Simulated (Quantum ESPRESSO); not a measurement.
# 1T-MnCl2, 1 layer: solver and mixing choices, part 2 of 5

Aim: which eigensolver and mixing brings 1T-MnCl2, 1 layer to self-consistency fastest, and whether the result stays the same.

Quantum ESPRESSO 7.5; plane-wave DFT, PBE, PseudoDojo norm-conserving pseudopotentials.

So far. Step 2 (Ground state: david, local-TF mixing, beta 0.4, history …): Inside the slab this potential holds the local part of the pseudopotentials, which can be repulsive at the nuclei; only its value in the vacuum has a meaning of its own.

**3. Ground state: david, plain mixing, beta 0.4, history 8**

Input file c1.in:

```
&control
  prefix = 'c1'
  outdir = './out'
  pseudo_dir = './pseudo'
  calculation = 'scf'
  tprnfor = .true.
/
&system
  ibrav = 0
  nat = 3
  ntyp = 2
  ecutwfc = 84
  ecutrho = 336
  occupations = 'smearing'
  smearing = 'fd'
  degauss = 0.004
  assume_isolated = 'esm'
  esm_bc = 'bc1'
  nspin = 2
  starting_magnetization(2) = 0.67
/
&electrons
  conv_thr = 1e-07
  mixing_beta = 0.4
  electron_maxstep = 80
  mixing_mode = 'plain'
  diagonalization = 'david'
  mixing_ndim = 8
/
ATOMIC_SPECIES
  Cl  35.4500  Cl.dojo-sr-pbe-0.4.1-standard.upf
  Mn  54.9380  Mn.dojo-sr-pbe-0.4.1-standard.upf
CELL_PARAMETERS angstrom
  3.72000000000000 0.00000000000000 0.00000000000000
  -1.86000000000000 3.22161450207811 0.00000000000000
  0.00000000000000 0.00000000000000 18.95873454046228
ATOMIC_POSITIONS crystal
  Cl  0.666666666667 0.333333333333 -0.051657839722
  Mn  0.000000000000 0.000000000000 0.000000000000
  Cl  0.333333333333 0.666666666667 0.051657839722
K_POINTS automatic
  6 6 1 0 0 0
```

Run with:

```sh
$ OMP_NUM_THREADS=1 mpirun -n 4 pw.x -nk 2 -in c1.in > c1.out
```

What it wrote:

```text
[banner, memory and clock lines left out]
Program PWSCF v.7.5 starts
[...]
Message from routine setup:
[...]
number of electrons       =        29.00
     number of Kohn-Sham states=           19
     kinetic-energy cutoff     =      84.0000  Ry
     charge density cutoff     =     336.0000  Ry
[...]
number of k points=     7  Fermi-Dirac smearing, width (Ry)=  0.0040
[...]
Dense  grid:   159731 G-vectors     FFT dimensions: (  45,  45, 216)
[...]
negative rho (up, down):  1.663E-05 1.013E-05
     Starting wfcs are   18 randomized atomic wfcs +    1 random wfcs
[...]
negative rho (up, down):  8.016E-06 5.009E-06
[...]
estimated scf accuracy    <       0.84772150 Ry
     total magnetization       =     5.00 Bohr mag/cell
     absolute magnetization    =     5.00 Bohr mag/cell
[...]
estimated scf accuracy    <       0.30459005 Ry
     total magnetization       =     5.00 Bohr mag/cell
     absolute magnetization    =     5.00 Bohr mag/cell
[...]
estimated scf accuracy    <       0.02758967 Ry
     total magnetization       =     5.00 Bohr mag/cell
     absolute magnetization    =     5.00 Bohr mag/cell
[...]
estimated scf accuracy    <       0.05036784 Ry
     total magnetization       =     5.00 Bohr mag/cell
     absolute magnetization    =     5.00 Bohr mag/cell
[...]
negative rho (up, down):  3.272E-09 6.864E-06
[...]
estimated scf accuracy    <       0.11598732 Ry
     total magnetization       =     5.00 Bohr mag/cell
     absolute magnetization    =     5.00 Bohr mag/cell
[...]
negative rho (up, down):  0.000E+00 4.245E-07
[...]
estimated scf accuracy    <       0.00452334 Ry
     total magnetization       =     5.00 Bohr mag/cell
     absolute magnetization    =     5.00 Bohr mag/cell
[...]
estimated scf accuracy    <       0.00082713 Ry
     total magnetization       =     5.00 Bohr mag/cell
     absolute magnetization    =     5.00 Bohr mag/cell
[...]
estimated scf accuracy    <       0.00071806 Ry
     total magnetization       =     5.00 Bohr mag/cell
     absolute magnetization    =     5.00 Bohr mag/cell
[...]
estimated scf accuracy    <       0.00005876 Ry
     total magnetization       =     5.00 Bohr mag/cell
     absolute magnetization    =     5.00 Bohr mag/cell
[...]
estimated scf accuracy    <       0.00011259 Ry
     total magnetization       =     5.00 Bohr mag/cell
     absolute magnetization    =     5.00 Bohr mag/cell
[...]
estimated scf accuracy    <       0.00000192 Ry
     total magnetization       =     5.00 Bohr mag/cell
     absolute magnetization    =     5.00 Bohr mag/cell
[...]
estimated scf accuracy    <       0.00000221 Ry
     total magnetization       =     5.00 Bohr mag/cell
     absolute magnetization    =     5.00 Bohr mag/cell
[...]
estimated scf accuracy    <       0.00000118 Ry
     total magnetization       =     5.00 Bohr mag/cell
     absolute magnetization    =     5.00 Bohr mag/cell
[...]
estimated scf accuracy    <       0.00000116 Ry
     total magnetization       =     5.00 Bohr mag/cell
     absolute magnetization    =     5.00 Bohr mag/cell
[...]
negative rho (up, down):  0.000E+00 3.629E-08
[...]
estimated scf accuracy    <       0.00000074 Ry
     total magnetization       =     5.00 Bohr mag/cell
     absolute magnetization    =     5.00 Bohr mag/cell
[...]
estimated scf accuracy    <       0.00000049 Ry
     total magnetization       =     5.00 Bohr mag/cell
     absolute magnetization    =     5.00 Bohr mag/cell
[...]
estimated scf accuracy    <       0.00000013 Ry
     total magnetization       =     5.00 Bohr mag/cell
     absolute magnetization    =     5.00 Bohr mag/cell
[...]
estimated scf accuracy    <       0.00000023 Ry
     total magnetization       =     5.00 Bohr mag/cell
     absolute magnetization    =     5.00 Bohr mag/cell
[...]
the Fermi energy is    -4.5417 ev
!    total energy              =    -283.59328498 Ry
     estimated scf accuracy    <       0.00000007 Ry
     smearing contrib. (-TS)   =      -0.00000024 Ry
     internal energy E=F+TS    =    -283.59328474 Ry
[...]
one-electron contribution =     313.93568984 Ry
     hartree contribution      =    -159.28707940 Ry
     xc contribution           =     -55.01350168 Ry
     ewald contribution        =    -383.22839350 Ry
     total magnetization       =     5.00 Bohr mag/cell
     absolute magnetization    =     5.00 Bohr mag/cell
     convergence has been achieved in  19 iterations
[...]
Total force =     0.180362     Total SCF correction =     0.000892
[...]
```

Wall time 88 s (4 MPI ranks of Intel Xeon Platinum 8259CL at 2.50GHz (Skylake/Cascade Lake), shared host); peak memory 0.7 GiB; 5.8 min of CPU time.

This step gave:

| Quantity | Value |
| --- | --- |
| Fermi energy | -4.542 eV |
| vacuum line at the lower end of the cell, over the Fermi level | 4.542 eV |
| vacuum line at the upper end of the cell, over the Fermi level | 4.542 eV |

The program's own clock; routines nest. Time by routine:

| routine | wall time (s) | calls |
| --- | --- | --- |
| PWSCF | 87.01 | 1 |
| electrons | 84.55 | 1 |
| c_bands | 70.49 | 19 |
| cegterg | 63.54 | 133 |
| h_psi | 56.13 | 1223 |
| fftw | 51.23 | 22521 |
| vloc_psi | 51 | 1223 |
| sum_band | 8.55 | 19 |
| v_of_rho | 4.15 | 20 |
| calbec | 2.82 | 1251 |
| h_psi:calbec | 2.7 | 1223 |
| add_vuspsi | 2.18 | 1223 |
| init_run | 1.68 | 1 |
| fft | 1.53 | 395 |

Counted from each run's own zero (the Fermi level), the vacuum level differs from the first run's by -2 meV.

**4. SCF with pw.x: david, plain mixing, beta 0.7, history 8**

c2.in, as its differences from the input of step 3:

```diff
@@ -1,3 +1,3 @@
 &control
-  prefix = 'c1'
+  prefix = 'c2'
   outdir = './out'
@@ -23,3 +23,3 @@
   conv_thr = 1e-07
-  mixing_beta = 0.4
+  mixing_beta = 0.7
   electron_maxstep = 80
```

Run with:

```sh
$ OMP_NUM_THREADS=1 mpirun -n 4 pw.x -nk 2 -in c2.in > c2.out
```

What it wrote:

```text
[banner, memory and clock lines left out]
Program PWSCF v.7.5 starts
[...]
Message from routine setup:
[...]
number of electrons       =        29.00
     number of Kohn-Sham states=           19
     kinetic-energy cutoff     =      84.0000  Ry
     charge density cutoff     =     336.0000  Ry
[...]
number of k points=     7  Fermi-Dirac smearing, width (Ry)=  0.0040
[...]
Dense  grid:   159731 G-vectors     FFT dimensions: (  45,  45, 216)
[...]
negative rho (up, down):  1.663E-05 1.013E-05
     Starting wfcs are   18 randomized atomic wfcs +    1 random wfcs
[...]
negative rho (up, down):  2.608E-06 1.657E-06
[...]
estimated scf accuracy    <       0.84772150 Ry
     total magnetization       =     5.00 Bohr mag/cell
     absolute magnetization    =     5.00 Bohr mag/cell
[...]
estimated scf accuracy    <       0.08663780 Ry
     total magnetization       =     5.00 Bohr mag/cell
     absolute magnetization    =     5.00 Bohr mag/cell
[...]
estimated scf accuracy    <       0.05972676 Ry
     total magnetization       =     5.00 Bohr mag/cell
     absolute magnetization    =     5.00 Bohr mag/cell
[...]
negative rho (up, down):  2.663E-08 8.097E-11
[...]
estimated scf accuracy    <       0.03032739 Ry
     total magnetization       =     5.00 Bohr mag/cell
     absolute magnetization    =     5.00 Bohr mag/cell
[...]
estimated scf accuracy    <       0.14497856 Ry
     total magnetization       =     5.00 Bohr mag/cell
     absolute magnetization    =     5.00 Bohr mag/cell
[...]
estimated scf accuracy    <       0.00070674 Ry
     total magnetization       =     5.00 Bohr mag/cell
     absolute magnetization    =     5.00 Bohr mag/cell
[...]
estimated scf accuracy    <       0.00338646 Ry
     total magnetization       =     5.00 Bohr mag/cell
     absolute magnetization    =     5.00 Bohr mag/cell
[...]
estimated scf accuracy    <       0.00428274 Ry
     total magnetization       =     5.00 Bohr mag/cell
     absolute magnetization    =     5.00 Bohr mag/cell
[...]
estimated scf accuracy    <       0.00015247 Ry
     total magnetization       =     5.00 Bohr mag/cell
     absolute magnetization    =     5.00 Bohr mag/cell
[...]
estimated scf accuracy    <       0.00000728 Ry
     total magnetization       =     5.00 Bohr mag/cell
     absolute magnetization    =     5.00 Bohr mag/cell
[...]
estimated scf accuracy    <       0.00011998 Ry
     total magnetization       =     5.00 Bohr mag/cell
     absolute magnetization    =     5.00 Bohr mag/cell
[...]
negative rho (up, down):  4.527E-07 1.279E-06
[...]
estimated scf accuracy    <       0.00010456 Ry
     total magnetization       =     5.00 Bohr mag/cell
     absolute magnetization    =     5.00 Bohr mag/cell
[...]
negative rho (up, down):  4.946E-09 2.792E-07
[...]
estimated scf accuracy    <       0.00045313 Ry
     total magnetization       =     5.00 Bohr mag/cell
     absolute magnetization    =     5.00 Bohr mag/cell
[...]
negative rho (up, down):  0.000E+00 2.035E-07
[...]
estimated scf accuracy    <       0.00016472 Ry
     total magnetization       =     5.00 Bohr mag/cell
     absolute magnetization    =     5.00 Bohr mag/cell
[...]
negative rho (up, down):  0.000E+00 3.171E-08
[...]
estimated scf accuracy    <       0.00000786 Ry
     total magnetization       =     5.00 Bohr mag/cell
     absolute magnetization    =     5.00 Bohr mag/cell
[...]
estimated scf accuracy    <       0.00000347 Ry
     total magnetization       =     5.00 Bohr mag/cell
     absolute magnetization    =     5.00 Bohr mag/cell
[...]
estimated scf accuracy    <       0.00000016 Ry
     total magnetization       =     5.00 Bohr mag/cell
     absolute magnetization    =     5.00 Bohr mag/cell
[...]
estimated scf accuracy    <       0.00000075 Ry
     total magnetization       =     5.00 Bohr mag/cell
     absolute magnetization    =     5.00 Bohr mag/cell
[...]
estimated scf accuracy    <       0.00000019 Ry
     total magnetization       =     5.00 Bohr mag/cell
     absolute magnetization    =     5.00 Bohr mag/cell
[...]
the Fermi energy is    -4.5424 ev
!    total energy              =    -283.59328499 Ry
     estimated scf accuracy    <       0.00000003 Ry
     smearing contrib. (-TS)   =      -0.00000024 Ry
     internal energy E=F+TS    =    -283.59328476 Ry
[...]
one-electron contribution =     313.92753719 Ry
     hartree contribution      =    -159.27814863 Ry
     xc contribution           =     -55.01427982 Ry
     ewald contribution        =    -383.22839350 Ry
     total magnetization       =     5.00 Bohr mag/cell
     absolute magnetization    =     5.00 Bohr mag/cell
     convergence has been achieved in  20 iterations
[...]
Total force =     0.180108     Total SCF correction =     0.000197
[...]
```

Run time: 1.9 min. Hardware: 4 MPI ranks; peak memory 0.76 GiB; 7.7 min of CPU time.

The program's own clock; routines nest. Time by routine:

```csv
routine,wall time (s),calls
PWSCF,115.7,1
electrons,113.3,1
c_bands,98.2,20
cegterg,91.1,140
h_psi,79.99,1492
vloc_psi,73.04,1492
fftw,70.76,31492
sum_band,9.26,20
v_of_rho,4.45,21
calbec,3.8,1520
h_psi:calbec,3.7,1492
add_vuspsi,2.9,1492
init_run,1.64,1
fft,1.6,414
```

Counted from each run's own zero (the Fermi level), the vacuum level differs from the first run's by -1 meV.

**5. Ground state: david, TF mixing, beta 0.4, history 8**

c3.in, as its differences from the input of step 4:

```diff
@@ -1,3 +1,3 @@
 &control
-  prefix = 'c2'
+  prefix = 'c3'
   outdir = './out'
@@ -23,5 +23,5 @@
   conv_thr = 1e-07
-  mixing_beta = 0.7
+  mixing_beta = 0.4
   electron_maxstep = 80
-  mixing_mode = 'plain'
+  mixing_mode = 'TF'
   diagonalization = 'david'
```

Run with:

```sh
$ OMP_NUM_THREADS=1 mpirun -n 4 pw.x -nk 2 -in c3.in > c3.out
```

What it wrote:

```text
[banner, memory and clock lines left out]
Program PWSCF v.7.5 starts
[...]
Message from routine setup:
[...]
number of electrons       =        29.00
     number of Kohn-Sham states=           19
     kinetic-energy cutoff     =      84.0000  Ry
     charge density cutoff     =     336.0000  Ry
[...]
number of k points=     7  Fermi-Dirac smearing, width (Ry)=  0.0040
[...]
Dense  grid:   159731 G-vectors     FFT dimensions: (  45,  45, 216)
[...]
negative rho (up, down):  1.663E-05 1.013E-05
     Starting wfcs are   18 randomized atomic wfcs +    1 random wfcs
[...]
negative rho (up, down):  5.711E-06 3.405E-06
[...]
estimated scf accuracy    <       0.84772150 Ry
     total magnetization       =     5.00 Bohr mag/cell
     absolute magnetization    =     5.00 Bohr mag/cell
[...]
estimated scf accuracy    <       0.32195153 Ry
     total magnetization       =     5.00 Bohr mag/cell
     absolute magnetization    =     5.00 Bohr mag/cell
[...]
estimated scf accuracy    <       0.00962938 Ry
     total magnetization       =     5.00 Bohr mag/cell
     absolute magnetization    =     5.00 Bohr mag/cell
[...]
estimated scf accuracy    <       0.03940909 Ry
     total magnetization       =     5.00 Bohr mag/cell
     absolute magnetization    =     5.00 Bohr mag/cell
[...]
negative rho (up, down):  2.335E-06 2.288E-06
[...]
estimated scf accuracy    <       0.04301197 Ry
     total magnetization       =     5.00 Bohr mag/cell
     absolute magnetization    =     5.00 Bohr mag/cell
[...]
estimated scf accuracy    <       0.25995615 Ry
     total magnetization       =     5.00 Bohr mag/cell
     absolute magnetization    =     5.00 Bohr mag/cell
[...]
estimated scf accuracy    <       0.04067196 Ry
     total magnetization       =     5.00 Bohr mag/cell
     absolute magnetization    =     5.00 Bohr mag/cell
[...]
estimated scf accuracy    <       0.03002881 Ry
     total magnetization       =     5.00 Bohr mag/cell
     absolute magnetization    =     5.00 Bohr mag/cell
[...]
estimated scf accuracy    <       0.02058170 Ry
     total magnetization       =     5.00 Bohr mag/cell
     absolute magnetization    =     5.00 Bohr mag/cell
[...]
estimated scf accuracy    <       0.00820233 Ry
     total magnetization       =     5.00 Bohr mag/cell
     absolute magnetization    =     5.00 Bohr mag/cell
[...]
estimated scf accuracy    <       0.00123559 Ry
     total magnetization       =     5.00 Bohr mag/cell
     absolute magnetization    =     5.00 Bohr mag/cell
[...]
estimated scf accuracy    <       0.00348095 Ry
     total magnetization       =     5.00 Bohr mag/cell
     absolute magnetization    =     5.00 Bohr mag/cell
[...]
estimated scf accuracy    <       0.00049653 Ry
     total magnetization       =     5.00 Bohr mag/cell
     absolute magnetization    =     5.00 Bohr mag/cell
[...]
estimated scf accuracy    <       0.00013876 Ry
     total magnetization       =     5.00 Bohr mag/cell
     absolute magnetization    =     5.00 Bohr mag/cell
[...]
negative rho (up, down):  8.083E-05 2.579E-04
[...]
estimated scf accuracy    <       0.00033678 Ry
     total magnetization       =     5.00 Bohr mag/cell
     absolute magnetization    =     5.00 Bohr mag/cell
[...]
negative rho (up, down):  3.918E-04 6.782E-04
[...]
estimated scf accuracy    <       0.00041443 Ry
     total magnetization       =     5.00 Bohr mag/cell
     absolute magnetization    =     5.00 Bohr mag/cell
[...]
negative rho (up, down):  8.419E-04 1.123E-03
[...]
estimated scf accuracy    <       0.00030601 Ry
     total magnetization       =     5.00 Bohr mag/cell
     absolute magnetization    =     5.00 Bohr mag/cell
[...]
negative rho (up, down):  8.094E-04 1.071E-03
[...]
estimated scf accuracy    <       0.00010309 Ry
     total magnetization       =     5.00 Bohr mag/cell
     absolute magnetization    =     5.00 Bohr mag/cell
[...]
negative rho (up, down):  6.828E-04 9.240E-04
[...]
estimated scf accuracy    <       0.00005723 Ry
     total magnetization       =     5.00 Bohr mag/cell
     absolute magnetization    =     5.00 Bohr mag/cell
[...]
negative rho (up, down):  1.434E-03 1.587E-03
[...]
estimated scf accuracy    <       0.00005197 Ry
     total magnetization       =     5.00 Bohr mag/cell
     absolute magnetization    =     5.00 Bohr mag/cell
[...]
negative rho (up, down):  1.757E-03 1.901E-03
[...]
estimated scf accuracy    <       0.00033310 Ry
     total magnetization       =     5.00 Bohr mag/cell
     absolute magnetization    =     5.00 Bohr mag/cell
[...]
negative rho (up, down):  1.779E-03 1.909E-03
[...]
estimated scf accuracy    <       0.00021831 Ry
     total magnetization       =     5.00 Bohr mag/cell
     absolute magnetization    =     5.00 Bohr mag/cell
[...]
negative rho (up, down):  1.647E-03 1.755E-03
[...]
estimated scf accuracy    <       0.00006700 Ry
     total magnetization       =     5.00 Bohr mag/cell
     absolute magnetization    =     5.00 Bohr mag/cell
[...]
negative rho (up, down):  1.659E-03 1.696E-03
[...]
estimated scf accuracy    <       0.00002528 Ry
     total magnetization       =     5.00 Bohr mag/cell
     absolute magnetization    =     5.00 Bohr mag/cell
[...]
negative rho (up, down):  2.118E-03 2.155E-03
[...]
estimated scf accuracy    <       0.00024894 Ry
     total magnetization       =     5.00 Bohr mag/cell
     absolute magnetization    =     5.00 Bohr mag/cell
[...]
negative rho (up, down):  2.120E-03 2.156E-03
[...]
estimated scf accuracy    <       0.00016789 Ry
     total magnetization       =     5.00 Bohr mag/cell
     absolute magnetization    =     5.00 Bohr mag/cell
[...]
negative rho (up, down):  1.853E-03 1.873E-03
[...]
estimated scf accuracy    <       0.00004306 Ry
     total magnetization       =     5.00 Bohr mag/cell
     absolute magnetization    =     5.00 Bohr mag/cell
[...]
negative rho (up, down):  1.023E-03 1.031E-03
[...]
estimated scf accuracy    <       0.00004268 Ry
     total magnetization       =     5.00 Bohr mag/cell
     absolute magnetization    =     5.00 Bohr mag/cell
[...]
negative rho (up, down):  9.352E-04 9.458E-04
[...]
estimated scf accuracy    <       0.00000415 Ry
     total magnetization       =     5.00 Bohr mag/cell
     absolute magnetization    =     5.00 Bohr mag/cell
[...]
negative rho (up, down):  4.021E-04 4.036E-04
[...]
estimated scf accuracy    <       0.00000199 Ry
     total magnetization       =     5.00 Bohr mag/cell
     absolute magnetization    =     5.00 Bohr mag/cell
[...]
negative rho (up, down):  3.734E-04 3.750E-04
[...]
estimated scf accuracy    <       0.00000052 Ry
     total magnetization       =     5.00 Bohr mag/cell
     absolute magnetization    =     5.00 Bohr mag/cell
[...]
negative rho (up, down):  3.568E-04 3.585E-04
[...]
estimated scf accuracy    <       0.00000025 Ry
     total magnetization       =     5.00 Bohr mag/cell
     absolute magnetization    =     5.00 Bohr mag/cell
[...]
negative rho (up, down):  3.105E-04 3.122E-04
[...]
estimated scf accuracy    <       0.00000029 Ry
     total magnetization       =     5.00 Bohr mag/cell
     absolute magnetization    =     5.00 Bohr mag/cell
[...]
negative rho (up, down):  1.239E-04 1.250E-04
[...]
estimated scf accuracy    <       0.00000011 Ry
     total magnetization       =     5.00 Bohr mag/cell
     absolute magnetization    =     5.00 Bohr mag/cell
[...]
negative rho (up, down):  2.514E-05 2.585E-05
[...]
estimated scf accuracy    <       0.00000032 Ry
     total magnetization       =     5.00 Bohr mag/cell
     absolute magnetization    =     5.00 Bohr mag/cell
[...]
negative rho (up, down):  4.842E-06 5.440E-06
[...]
estimated scf accuracy    <       0.00000016 Ry
     total magnetization       =     5.00 Bohr mag/cell
     absolute magnetization    =     5.00 Bohr mag/cell
[...]
the Fermi energy is    -4.5437 ev
!    total energy              =    -283.59328499 Ry
     estimated scf accuracy    <       0.00000007 Ry
     smearing contrib. (-TS)   =      -0.00000024 Ry
     internal energy E=F+TS    =    -283.59328476 Ry
[...]
one-electron contribution =     313.92912301 Ry
     hartree contribution      =    -159.28042791 Ry
     xc contribution           =     -55.01358635 Ry
     ewald contribution        =    -383.22839350 Ry
     total magnetization       =     5.00 Bohr mag/cell
     absolute magnetization    =     5.00 Bohr mag/cell
     convergence has been achieved in  37 iterations
[...]
Total force =     0.180132     Total SCF correction =     0.000759
[...]
```

Elapsed: 2.6 min, on 4 MPI ranks; peak memory 0.76 GiB; 11 min of CPU time.

Numbers from this step:

```
Fermi energy                                                   : -4.544 eV
site moments                                                   : 0.1488, 4.166, 0.1488 μB
vacuum line at the lower end of the cell, over the Fermi level : 4.544 eV
vacuum line at the upper end of the cell, over the Fermi level : 4.544 eV
```

The program's own clock; routines nest. Time by routine:

| routine | wall time (s) | calls |
| --- | --- | --- |
| PWSCF | 157.2 | 1 |
| electrons | 154.9 | 1 |
| c_bands | 127.6 | 37 |
| cegterg | 114.1 | 260 |
| h_psi | 100.9 | 2040 |
| fftw | 93.47 | 40839 |
| vloc_psi | 92.16 | 2040 |
| sum_band | 16.36 | 37 |
| v_of_rho | 8.17 | 38 |
| calbec | 4.74 | 2068 |
| h_psi:calbec | 4.65 | 2040 |
| add_vuspsi | 3.7 | 2040 |
| fft | 2.76 | 737 |
| init_us_2 | 2.6 | 532 |

Counted from each run's own zero (the Fermi level), the vacuum level differs from the first run's by +0 meV.

(Part 2 of 5 ends here.)

[Logs are printed without paths, hosts, clocks, repeated set-up lines and the standing remarks that a program may print on its own settings, such as how far it seeks lower states.]

[Hosts, paths, dates, database ids (printed as entryN), source tags and the programs' standing remarks are cut or masked in the printed files.]

[Maps of the electrostatic potential energy from the unnamed code leave out the sawtooth potential of an applied field or a dipole correction, so their vacuum need not be flat; planar profiles and work functions include it.]
